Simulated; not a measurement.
## How fast states decay through Li2InBO4

Aim: relax a made-up compound, Li2InBO4, and see how good a tunnel barrier it would be. It is built by putting In for part of the B in the LiBO2 structure of space group I-42d, with the volume rescaled by atomic radii. The parent structure comes from the Materials Project.

Method: PBE DFT, plane waves, PAW files, in the first sound run; inputs show where later runs differ.

The structure was built from a prototype and need not be the compound's stable phase.

### Step 1. The structure

It takes space group I-4 (No. 82, tetragonal). Conventional cell: a = 4.402 Å, b = 4.402 Å, c = 6.877 Å, α = 90.00°, β = 90.00°, γ = 90.00°. Nearest to Li lie 4 O at 2.05 Å. Nearest to B lie 4 O at 1.56 Å. Nearest to In lie 4 O at 1.56 Å. Nearest to O lie 1 In at 1.56 Å and 1 B at 1.56 Å and 2 Li at 2.05 Å. It derives from LiBO2. In for part of the B in the LiBO2 structure of space group I-42d. Farther neighbours and most contacts between anions are not listed.

### Step 2. Cell and atoms at rest

The substituted atoms don't fit the parent's cell, so cell and atoms relax together. A small smearing keeps the run stable in case the gap closes on the way.

input.yaml reads:

```yaml
crystal:
  lattice:
    - [-2.2010153331, 2.2010153331, 3.4386433197]
    - [2.2010153331, -2.2010153331, 3.4386433197]
    - [2.2010153331, 2.2010153331, -3.4386433197]
  atoms:
    - { symbol: Li, position: [0.25, 0.75, 0.5] }
    - { symbol: Li, position: [0.5, 0.5, 0.0] }
    - { symbol: B, position: [0.75, 0.25, 0.5] }
    - { symbol: In, position: [0.0, 0.0, 0.0] }
    - { symbol: O, position: [0.7155922, 0.625, 0.5905922] }
    - { symbol: O, position: [0.375, 0.9655922, 0.0905922] }
    - { symbol: O, position: [0.875, 0.2844078, 0.9094078] }
    - { symbol: O, position: [0.0344078, 0.125, 0.4094078] }
kpoints:
  mp_grid: { grid: [8, 8, 8] }
scf:
  occupations: { method: gaussian, width: 0.03 }
hamiltonian:
  xc: pbe
output:
  forces: true
  stress: true
relax:
  f_tol: 0.02
  max_steps: 60
  cell: {}
```

Command:

```sh
dft run input.yaml --threads 2 --pin off --max-ram 4096MiB --backend cpu --events-out ev --progress --plain --runs-dir out
```

Numbers of over 12 decimals in the logs are rounded to 6 here.

The program printed:

```text
Engine: dft, x86_64-unknown-linux-gnu
Pseudopotentials: kind: paw
Pseudopotential: Li, paw, valence charge 3, recommended cutoff 420 eV (normal), Li.paw
Pseudopotential: B, paw, valence charge 3, recommended cutoff 420 eV (normal), B.paw
Pseudopotential: In, paw, valence charge 13, recommended cutoff 420 eV (normal), In.paw
Pseudopotential: O, paw, valence charge 6, recommended cutoff 420 eV (normal), O.paw
Functional definition: PBE
  parameter kappa = 0.804
  parameter beta = 0.066725
  exchange = pbe_x(kappa = kappa, mu = beta*pi^2/3)
  correlation = pbe_c(beta = beta)
Crystal: 8 atoms, lattice volume = 66.634 Å³
Basis set: ecut = 420 eV, 1307 PW (Γ), exchange–correlation on 64×64×64 points (8 copies of the dense FFT grid, shifted against one another)
Bands: 31, of which v1, the nominal top of the filled ones, is band 23 counted from 1 (22 counted from 0)
Symmetry: 4 space group operations
Space group: I-4 (ITA 82), of the structure as read, at distance tolerance 4.1e-5 Å
k-points: 78 of 512 (time reversal used)
Non-local potential: Li, projectors of the file, l = 0: 3, l = 1: 2, l = 2: 1
Non-local potential: B, projectors of the file, l = 0: 2, l = 1: 2, l = 2: 1
Non-local potential: In, projectors of the file, l = 0: 2, l = 1: 2, l = 2: 2, l = 3: 2
Non-local potential: O, projectors of the file, l = 0: 2, l = 1: 2, l = 2: 1
PAW form: soft (Blöchl's): semilocal exchange-correlation on the pseudo side does not see the compensation charge
PAW one-centre angular grid: Li, 110 points (default); XC on 64 Gauss nodes
PAW one-centre angular grid: B, 110 points (default); XC on 64 Gauss nodes
PAW one-centre angular grid: In, 590 points (default); XC on 64 Gauss nodes
PAW one-centre angular grid: O, 110 points (default); XC on 64 Gauss nodes
Initial density: superposition of atomic densities (neutral atoms: chi_scale 0, normalization atom), corrected by the library's trained network
Initial wavefunctions: pseudopotential atomic-orbital guess
Functional: x = pbe(κ = 0.804, μ = 0.219515), c = pbe(β = 0.066725)
SCF iter   1: F=—  HF=-8418.334448 eV  |F-HF|=—  |Δ(HF+E_count)|=         —  Δρ=6.51e-3  dr2=1.73e-2  ethr=1.77e-3  ⟨swp⟩=6.0  Hψ=11642  notcnv=0  defer=7
preconditioner: auto → none  [insulator: Δε(μ)=3.819 eV  Ē_g=18.116 eV  σ=0.030 eV  W_gap=1.00  n_scr=14 (ndim 8)  ℏωp=29.5 eV  f_vac=0.004  D(μ)=0.00/eV (n_scr^D=0)  ε∞_Penn≈3.6]
SCF iter   2: F=—  HF=-8418.333072 eV  |F-HF|=—  |Δ(HF+E_count)|=   1.38e-3  Δρ=2.97e-3  dr2=2.25e-3  ethr=3.76e-5  ⟨swp⟩=2.5  Hψ=4341  notcnv=0  defer=238
SCF iter   3: F=—  HF=-8418.333906 eV  |F-HF|=—  |Δ(HF+E_count)|=   8.35e-4  Δρ=7.00e-4  dr2=1.58e-4  ethr=4.90e-6  ⟨swp⟩=2.0  Hψ=3879  notcnv=0  defer=238
SCF iter   4: F=—  HF=-8418.333958 eV  |F-HF|=—  |Δ(HF+E_count)|=   5.20e-5  Δρ=1.26e-4  dr2=5.41e-6  ethr=3.43e-7  ⟨swp⟩=2.0  Hψ=3722  notcnv=0  defer=238
SCF iter   5: F=—  HF=-8418.333957 eV  |F-HF|=—  |Δ(HF+E_count)|=   1.23e-6  Δρ=2.66e-5  dr2=2.03e-7  ethr=1.18e-8  ⟨swp⟩=2.0  Hψ=3510  notcnv=0  defer=238
SCF iter   6: F=-8418.333958 eV  HF=-8418.333958 eV  |F-HF|=3.46e-9  |Δ(HF+E_count)|=   3.60e-7  Δρ=3.41e-6  dr2=4.79e-9  ethr=2.17e-10  ⟨swp⟩=5.0  Hψ=8229  notcnv=0
SCF 1 converged in 6 iterations: F = -8418.333958 eV  dr2 = 4.79e-9
  greatest PAW one-centre occupation: 1.000 electrons in one spin orbital (limit 2), on the Li atom at site 1 (counted from 0), in its partial waves of l = 0
relax step   1: F+E_penalty+E_count = -8418.33395752 eV  Δ(F+E_penalty+E_count) = +0.000e0 eV  max|allowed force component| = 2.251e1 eV/Å  Δτ_max = 0.0000 Å  P = +146.431 GPa  Ω = 66.634 Å³  (6 SCF iters, dr2 threshold 1.00e-7 eV, accepted)
Crystal: 8 atoms, lattice volume = 74.809 Å³
Basis set: ecut = 420 eV, 1469 PW (Γ), exchange–correlation on 64×64×64 points (8 copies of the dense FFT grid, shifted against one another)
Initial density: handed on by an earlier stage of this run
Initial wavefunctions: those handed on with the density
iter 1 solved again at ethr=2.50e-3 eV; its pass at ethr=3.10e-3 eV (dr2=1.15e0 eV) is discarded
SCF iter   1: F=—  HF=-8436.186809 eV  |F-HF|=—  |Δ(HF+E_count)|=         —  Δρ=4.75e-2  dr2=1.15e0  ethr=2.50e-3  ⟨swp⟩=1.0  Hψ=14834  notcnv=0
preconditioner: auto → none  [insulator: Δε(μ)=4.064 eV  Ē_g=17.257 eV  σ=0.030 eV  W_gap=1.00  n_scr=14 (ndim 8)  ℏωp=27.8 eV  f_vac=0.027  D(μ)=0.00/eV (n_scr^D=0)  ε∞_Penn≈3.6]
SCF iter   2: F=—  HF=-8435.875481 eV  |F-HF|=—  |Δ(HF+E_count)|=   3.11e-1  Δρ=2.06e-2  dr2=1.31e-1  ethr=2.49e-3  ⟨swp⟩=2.6  Hψ=4082  notcnv=0
SCF iter   3: F=—  HF=-8435.853850 eV  |F-HF|=—  |Δ(HF+E_count)|=   2.16e-2  Δρ=7.82e-3  dr2=1.63e-2  ethr=2.84e-4  ⟨swp⟩=2.0  Hψ=4196  notcnv=0  defer=57
SCF iter   4: F=—  HF=-8435.856985 eV  |F-HF|=—  |Δ(HF+E_count)|=   3.14e-3  Δρ=3.48e-3  dr2=3.36e-3  ethr=3.55e-5  ⟨swp⟩=2.7  Hψ=4582  notcnv=0  defer=233
SCF iter   5: F=—  HF=-8435.857405 eV  |F-HF|=—  |Δ(HF+E_count)|=   4.21e-4  Δρ=8.64e-4  dr2=1.83e-4  ethr=7.30e-6  ⟨swp⟩=2.0  Hψ=3444  notcnv=0  defer=233
SCF iter   6: F=—  HF=-8435.857530 eV  |F-HF|=—  |Δ(HF+E_count)|=   1.25e-4  Δρ=1.12e-4  dr2=3.38e-6  ethr=3.99e-7  ⟨swp⟩=2.7  Hψ=4077  notcnv=0  defer=233
SCF iter   7: F=-8435.857536 eV  HF=-8435.857536 eV  |F-HF|=5.22e-8  |Δ(HF+E_count)|=   5.77e-6  Δρ=1.68e-5  dr2=1.45e-7  ethr=1.74e-9  ⟨swp⟩=5.0  Hψ=8256  notcnv=0
SCF 2 converged in 7 iterations: F = -8435.857536 eV  dr2 = 1.45e-7
relax step   2: F+E_penalty+E_count = -8435.85753592 eV  Δ(F+E_penalty+E_count) = -1.752e1 eV  max|allowed force component| = 5.242e0 eV/Å  Δτ_max = 0.1959 Å  P = +33.238 GPa  Ω = 74.809 Å³  energy of the carried Pulay correction = -5.521e-2 eV  (7 SCF iters, dr2 threshold 8.00e-7 eV, accepted)
Crystal: 8 atoms, lattice volume = 78.064 Å³
Basis set: ecut = 420 eV, 1549 PW (Γ), exchange–correlation on 64×64×64 points (8 copies of the dense FFT grid, shifted against one another)
iter 1 solved again at ethr=2.35e-4 eV; its pass at ethr=3.10e-3 eV (dr2=1.08e-1 eV) is discarded
SCF iter   1: F=—  HF=-8437.658107 eV  |F-HF|=—  |Δ(HF+E_count)|=         —  Δρ=1.40e-2  dr2=1.05e-1  ethr=2.35e-4  ⟨swp⟩=2.0  Hψ=12818  notcnv=0
preconditioner: auto → none  [insulator: Δε(μ)=3.698 eV  Ē_g=17.081 eV  σ=0.030 eV  W_gap=1.00  n_scr=14 (ndim 8)  ℏωp=27.2 eV  f_vac=0.017  D(μ)=0.00/eV (n_scr^D=0)  ε∞_Penn≈3.5]
SCF iter   2: F=—  HF=-8437.629601 eV  |F-HF|=—  |Δ(HF+E_count)|=   2.85e-2  Δρ=5.80e-3  dr2=1.22e-2  ethr=2.28e-4  ⟨swp⟩=2.8  Hψ=4729  notcnv=0
SCF iter   3: F=—  HF=-8437.627703 eV  |F-HF|=—  |Δ(HF+E_count)|=   1.90e-3  Δρ=2.45e-3  dr2=1.40e-3  ethr=2.65e-5  ⟨swp⟩=2.0  Hψ=4545  notcnv=0
[...]
relax step   6: F+E_penalty+E_count = -8438.61784638 eV  Δ(F+E_penalty+E_count) = -3.885e-3 eV  max|allowed force component| = 2.420e-2 eV/Å  Δτ_max = 0.0035 Å  P = +0.050 GPa  Ω = 79.542 Å³  energy of the carried Pulay correction = -8.437e-2 eV  (5 SCF iters, dr2 threshold 8.00e-7 eV, accepted)
relax step   7: F+E_penalty+E_count = -8438.61744925 eV  Δ(F+E_penalty+E_count) = +3.971e-4 eV  max|allowed force component| = 5.691e-3 eV/Å  Δτ_max = 0.0015 Å  P = -0.003 GPa  Ω = 79.626 Å³  energy of the carried Pulay correction = -8.488e-2 eV  (5 SCF iters, dr2 threshold 3.66e-8 eV, accepted)
relax step   8: F+E_penalty+E_count = -8438.79347606 eV  Δ(F+E_penalty+E_count) = -1.760e-1 eV  max|allowed force component| = 9.093e-3 eV/Å  Δτ_max = 0.0000 Å  P = +2.577 GPa  Ω = 79.626 Å³  stress off target by 4.29e0 GPa  SCF on the basis re-selected at this cell (its energy is not comparable with the rows above)  (8 SCF iters)
relax step   9: F+E_penalty+E_count = -8438.81670311 eV  Δ(F+E_penalty+E_count) = -2.323e-2 eV  max|allowed force component| = 1.315e-2 eV/Å  Δτ_max = 0.0079 Å  P = +0.546 GPa  Ω = 81.117 Å³  energy of the carried Pulay correction = -6.512e-3 eV  (5 SCF iters, dr2 threshold 8.00e-7 eV, accepted)
relax step  10: F+E_penalty+E_count = -8438.82368349 eV  Δ(F+E_penalty+E_count) = -6.980e-3 eV  max|allowed force component| = 1.558e-2 eV/Å  Δτ_max = 0.0070 Å  P = -0.380 GPa  Ω = 81.732 Å³  energy of the carried Pulay correction = -9.423e-3 eV  (5 SCF iters, dr2 threshold 8.00e-7 eV, accepted)
relax step  11: F+E_penalty+E_count = -8438.82539027 eV  Δ(F+E_penalty+E_count) = -1.707e-3 eV  max|allowed force component| = 4.152e-3 eV/Å  Δτ_max = 0.0027 Å  P = -0.126 GPa  Ω = 81.505 Å³  energy of the carried Pulay correction = -8.360e-3 eV  (5 SCF iters, dr2 threshold 5.36e-7 eV, accepted)
relax step  12: F+E_penalty+E_count = -8438.82519762 eV  Δ(F+E_penalty+E_count) = +1.926e-4 eV  max|allowed force component| = 7.041e-2 eV/Å  Δτ_max = 0.0039 Å  P = +0.063 GPa  Ω = 81.406 Å³  energy of the carried Pulay correction = -7.904e-3 eV  (6 SCF iters, dr2 threshold 4.61e-8 eV, rejected (line search))
relax step  13: F+E_penalty+E_count = -8438.82580938 eV  Δ(F+E_penalty+E_count) = -4.191e-4 eV  max|allowed force component| = 1.154e-3 eV/Å  Δτ_max = 0.0005 Å  P = -0.020 GPa  Ω = 81.424 Å³  energy of the carried Pulay correction = -7.984e-3 eV  (7 SCF iters, accepted)
relax step  14: F+E_penalty+E_count = -8438.83985054 eV  Δ(F+E_penalty+E_count) = -1.404e-2 eV  max|allowed force component| = 2.359e-3 eV/Å  Δτ_max = 0.0000 Å  P = +0.139 GPa  Ω = 81.424 Å³  stress off target by 5.74e-1 GPa  SCF on the basis re-selected at this cell (its energy is not comparable with the rows above)  (6 SCF iters)
relax step  15: F+E_penalty+E_count = -8438.84121461 eV  Δ(F+E_penalty+E_count) = -1.364e-3 eV  max|allowed force component| = 1.002e-3 eV/Å  Δτ_max = 0.0030 Å  P = +0.038 GPa  Ω = 81.447 Å³  energy of the carried Pulay correction = -9.666e-5 eV  (5 SCF iters, dr2 threshold 8.00e-7 eV, accepted)
relax step  16: F+E_penalty+E_count = -8438.84154803 eV  Δ(F+E_penalty+E_count) = -3.334e-4 eV  max|allowed force component| = 1.067e-3 eV/Å  Δτ_max = 0.0000 Å  P = +0.043 GPa  Ω = 81.447 Å³  stress off target by 1.23e-1 GPa  SCF on the basis re-selected at this cell (its energy is not comparable with the rows above)  (6 SCF iters)
relax step  17: F+E_penalty+E_count = -8438.84151575 eV  Δ(F+E_penalty+E_count) = +3.228e-5 eV  max|allowed force component| = 6.545e-4 eV/Å  Δτ_max = 0.0007 Å  P = +0.001 GPa  Ω = 81.469 Å³  energy of the carried Pulay correction = -8.339e-5 eV  (4 SCF iters, dr2 threshold 3.76e-8 eV, accepted)
iter 1 solved again at ethr=8.29e-8 eV; its pass at ethr=3.10e-3 eV (dr2=3.82e-5 eV) is discarded
SCF iter   1: F=—  HF=-8438.841541 eV  |F-HF|=—  |Δ(HF+E_count)|=         —  Δρ=2.86e-5  dr2=4.93e-8  ethr=8.29e-8  ⟨swp⟩=3.0  Hψ=17551  notcnv=0
preconditioner: auto → none  [insulator: Δε(μ)=2.847 eV  Ē_g=16.731 eV  σ=0.030 eV  W_gap=1.00  n_scr=14 (ndim 8)  ℏωp=26.7 eV  f_vac=0.015  D(μ)=0.00/eV (n_scr^D=0)  ε∞_Penn≈3.5]
SCF iter   2: F=—  HF=-8438.841548 eV  |F-HF|=—  |Δ(HF+E_count)|=   6.69e-6  Δρ=1.43e-5  dr2=1.28e-8  ethr=1.07e-10  ⟨swp⟩=2.5  Hψ=4193  notcnv=0
SCF iter   3: F=—  HF=-8438.841549 eV  |F-HF|=—  |Δ(HF+E_count)|=   1.77e-6  Δρ=6.86e-6  dr2=3.77e-9  ethr=2.78e-11  ⟨swp⟩=2.0  Hψ=3391  notcnv=0
SCF iter   4: F=-8438.841550 eV  HF=-8438.841550 eV  |F-HF|=6.00e-11  |Δ(HF+E_count)|=   4.99e-7  Δρ=3.44e-7  dr2=4.91e-11  ethr=1.00e-12  ⟨swp⟩=3.0  Hψ=10363  notcnv=0
SCF 18 converged in 4 iterations: F = -8438.841550 eV  dr2 = 4.91e-11
relax step  18: F+E_penalty+E_count = -8438.84154996 eV  Δ(F+E_penalty+E_count) = -3.421e-5 eV  max|allowed force component| = 6.437e-4 eV/Å  Δτ_max = 0.0000 Å  P = +0.002 GPa  Ω = 81.469 Å³  stress off target by 1.34e-2 GPa  SCF on the basis re-selected at this cell (its energy is not comparable with the rows above)  (4 SCF iters)
basis re-selected at this cell: Δ(F+E_penalty+E_count) = -3.421e-5 eV, ΔP = +0.001 GPa vs the last step (what re-selecting the basis moved, of the pressure what is left beyond the Pulay correction that the steps carried, after the strain that the cell walked since its last selection, with what the two solves' SCF thresholds leave and, on support functions, any second-order correction that the steps lacked; it is no m [...]
SCF converged after 4 iterations
Free energy (F): -8438.841550 eV
Harris-Foulkes:  -8438.841550 eV  (|F-HF|=6.00e-11)
Internal energy: -8438.841550 eV  (E = F + TS)
E sigma→0 (E₀):  -8438.841550 eV
Fermi energy:    6.835589 eV
--- Per-component energies (eV) ---
  E_band       = -241.763734
  E_kinetic    = 1042.806076
  E_local      = -2876.551799  (includes V_loc(G=0)·N_el)
  E_nonlocal   = 507.356173
  E_hartree    = 1054.694630
  E_xc         = -564.471315
  E_vxc        = -542.627158  (∫ρ·V_xc dr)
  E_paw        = -4913.358009  (= ΣΔE_a)
  E_vpaw       = -482.146238  (= ΣTr[D̂ρ^β])
  E_aug_tail   = 0.009876  (compensation charges beyond the density's cutoff)
  E_ewald      = -2689.327181
  E_smearing   = -0.000000  (= −TS)
  E_closure    = -0.000000  (closes the sum)
  Σ components = -8438.841550   (vs F -8438.841550, Δ=0.00e0)
--- Forces (eV/Å), atoms counted from 1 ---
  atom   1  Li    -0.00000000    -0.00000000     0.00000000
  atom   2  Li     0.00000000     0.00000000     0.00000000
  atom   3  B      0.00000000     0.00000000     0.00000000
  atom   4  In     0.00000000    -0.00000000    -0.00000000
  atom   5  O      0.00000905    -0.00012536     0.00064366
  atom   6  O     -0.00012536    -0.00000905    -0.00064366
  atom   7  O      0.00012536     0.00000905    -0.00064366
  atom   8  O     -0.00000905     0.00012536     0.00064366
  max |Σ_I F_I| component: 5.16e-17 eV/Å
--- Stress (GPa, compression-positive) ---
       -0.004171       0.000003      -0.000000
       -0.000003      -0.004171       0.000000
       -0.000000       0.000000       0.013420
  P = ⅓ Tr σ = 0.0017 GPa (0.017 kbar)
--- Relaxed structure (14 steps of the walk, 13 accepted, 4 SCFs on fresh bases) ---
  F+E_penalty+E_count = -8438.84154996 eV   max|allowed force component| = 6.437e-4 eV/Å   (the final SCF, on the basis selected at the relaxed cell)
  cell:  # Å, volume = 81.4690 Å³
    - [-2.244924, 2.244924, 4.041374]
    - [2.244924, -2.244924, 4.041374]
    - [2.244924, 2.244924, -4.041374]
  atoms:
    - { symbol: Li, position: [0.250000, 0.75, 0.5] }
    - { symbol: Li, position: [0.500000, 0.500000, -5.211500875008151e-18] }
    - { symbol: B, position: [0.75, 0.250000, 0.5] }
    - { symbol: In, position: [0, 1.8281012132946515e-18, 1.392341596662025e-18] }
    - { symbol: O, position: [0.643501, 0.537761, 0.474830] }
    - { symbol: O, position: [0.462239, 0.937069, 0.105740] }
    - { symbol: O, position: [0.831328, 0.356499, 0.894260] }
    - { symbol: O, position: [0.062931, 0.168672, 0.525170] }
```

Elapsed: 1.9 min, on 2 threads of AMD EPYC 7R43, shared host; peak memory 0.53 GiB.

Relaxation path:

```tsv
step	energy less that of the first step (eV)	largest force component (eV/Å)	pressure (GPa)	volume (Å³)
1	0.0000	22.5094	146.43	66.63
2	-17.5236	5.2419	33.24	74.81
3	-19.2943	2.6395	15.47	78.06
4	-20.1344	0.8141	4.38	79.60
5	-20.2800	0.0477	-0.83	80.02
6	-20.2839	0.0242	0.05	79.54
7	-20.2835	0.0057	0.00	79.63
8*	-20.4595	0.0091	2.58	79.63
9	-20.4827	0.0132	0.55	81.12
10	-20.4897	0.0156	-0.38	81.73
11	-20.4914	0.0042	-0.13	81.50
12	-20.4912	0.0704	0.06	81.41
13	-20.4919	0.0012	-0.02	81.42
14*	-20.5059	0.0024	0.14	81.42
15	-20.5073	0.0010	0.04	81.45
16*	-20.5076	0.0011	0.04	81.45
17	-20.5076	0.0007	0.00	81.47
18*	-20.5076	0.0006	0.00	81.47
```

Relaxation steps marked * repeat the geometry before them on a plane-wave basis chosen anew for their cell, so energy and pressure can jump there. Relaxation step 12 was tried and not accepted.

Forces are held to the 4 operations that the run works with; a distortion that breaks them can't arise in this run.

```tsv
cell as run	before	after	change
a (Å)	4.638	5.139	+10.8 %
b (Å)	4.638	5.139	+10.8 %
c (Å)	4.638	5.139	+10.8 %
α (°)	123.34	128.20	+3.9 %
β (°)	123.34	128.20	+3.9 %
γ (°)	84.30	76.30	-9.5 %
volume (Å³/atom)	8.33	10.18	+22.3 %
```

The atoms that moved most (Å, as changes of fractional coordinates times the final cell):

```tsv
atom	dx	dy	dz	length
O6	-0.226	0.294	0.176	0.410
O5	-0.294	-0.226	-0.176	0.410
O7	0.226	-0.294	0.176	0.410
O8	0.294	0.226	-0.176	0.410
```

This step gave:

- free energy: -8438.8415 eV
- Fermi energy: 6.836 eV
- pressure: 0.001693 GPa

The largest force component on a free atom ends at 6.4e-4 eV/Å.

### Step 3. The bulk crystal and its band edges

The energy window and the wavevectors of the next steps follow from the band edges, so these are searched first, off the mesh as well.

input.yaml reads:

```yaml
crystal:
  lattice:
    - [-2.2449242825, 2.2449242825, 4.0413736799]
    - [2.2449242825, -2.2449242825, 4.0413736799]
    - [2.2449242825, 2.2449242825, -4.0413736799]
  atoms:
    - { symbol: Li, position: [0.25, 0.75, 0.5] }
    - { symbol: Li, position: [0.5, 0.5, 0.0] }
    - { symbol: B, position: [0.75, 0.25, 0.5] }
    - { symbol: In, position: [0.0, 0.0, 0.0] }
    - { symbol: O, position: [0.6435012914, 0.5377611039, 0.4748296481] }
    - { symbol: O, position: [0.4622388961, 0.9370685442, 0.1057401875] }
    - { symbol: O, position: [0.8313283567, 0.3564987086, 0.8942598125] }
    - { symbol: O, position: [0.0629314558, 0.1686716433, 0.5251703519] }
kpoints:
  mp_grid: { grid: [8, 8, 8] }
  band_path: { path: [VBM, CBM], npoints: 30 }
scf:
  occupations: { method: fixed }
hamiltonian:
  xc: pbe
output:
  eigenvalues: true
  write_potential: true
  write_density: true
  volumetric_format: npy
```

The program printed:

```text
[...]
Crystal: 8 atoms, lattice volume = 81.469 Å³
Basis set: ecut = 420 eV, 1621 PW (Γ)
Bands: 31, of which v1, the nominal top of the filled ones, is band 23 counted from 1 (22 counted from 0)
Symmetry: 4 space group operations
[...]
k-points: 78 of 512 (time reversal used)
[...]
SCF iter   1: F=—  HF=-8438.840579 eV  |F-HF|=—  |Δ(HF+E_count)|=         —  Δρ=1.58e-3  dr2=9.17e-4  ethr=1.77e-3  ⟨swp⟩=5.0  Hψ=9635  notcnv=0  defer=465
[...]
SCF iter   6: F=-8438.841626 eV  HF=-8438.841626 eV  |F-HF|=8.54e-9  |Δ(HF+E_count)|=   1.13e-7  Δρ=3.62e-6  dr2=5.62e-9  ethr=2.06e-10  ⟨swp⟩=8.2  Hψ=10879  notcnv=0
SCF 1 converged in 6 iterations: F = -8438.841626 eV  dr2 = 5.62e-9
[...]
NSCF: frozen V_eff on 36 k-points
[...]
SCF converged after 6 iterations
Free energy (F): -8438.841626 eV
[...]
Internal energy: -8438.841626 eV  (E = F + TS)
E sigma→0 (E₀):  -8438.841626 eV
Fermi energy:    5.412056 eV
[...]
--- Band table (eV; the first three rows and the last of 78) ---
  k-point 0: bands = [... 19 lower, 4.3507, 4.9765, 5.0821, 5.0821, 8.2589, 11.4977, 13.9513, 13.9513, ... 4 higher]
  k-point 1: bands = [... 19 lower, 4.5742, 4.7408, 4.9757, 5.0411, 8.6566, 11.6875, 13.7788, 13.9328, ... 4 higher]
  k-point 2: bands = [... 19 lower, 4.4571, 4.8693, 4.9815, 4.9867, 9.4466, 11.9902, 13.2755, 14.0698, ... 4 higher]
  k-point 77: bands = [... 19 lower, 4.2207, 4.5103, 4.9042, 4.9042, 10.2962, 12.0723, 12.1208, 12.1208, ... 4 higher]
```

The job ended after 21 s (2 threads; peak memory 0.48 GiB; 42 s of CPU time).

Reading the cycles: dr2 is the Hartree energy of the density residual (eV), the measure of convergence; HF is the Harris–Foulkes estimate of the energy, which meets the free energy F at convergence.

This step gave:

```yaml
free_energy: -8438.8416 eV
fermi_energy: 5.412 eV
gap_on_the_k_mesh: 2.847 eV
gap_on_path: 2.847 eV, by band count; negative where bands overlap
direct_gap_on_path: 3.177 eV
edge_places_on_path: 0, 0.9895 1/A along the path
```

Electronic bands along the path, in eV, zero at the Fermi level (highest filled level under fixed occupations); v1 is the highest filled band, c1 the lowest empty one:

```tsv
point	v4	v3	v2	v1	c1	c2	c3
VBM	-1.11	-0.52	-0.16	0.00	4.99	6.40	7.11
halfway	-0.95	-0.54	-0.43	-0.43	4.03	6.58	7.86
CBM	-1.06	-0.44	-0.33	-0.33	2.85	6.09	8.54
```

The searched edges give 2.85 eV, as on the mesh.

(Continued in part 2 of 3.)

[Logs are printed without paths, hosts, clocks, repeated set-up lines and the standing remarks that a program may print on its own settings, such as how far it seeks lower states.]

[Hosts, paths, dates, database ids (printed as entryN), source tags and the programs' standing remarks are cut or masked in the printed files.]
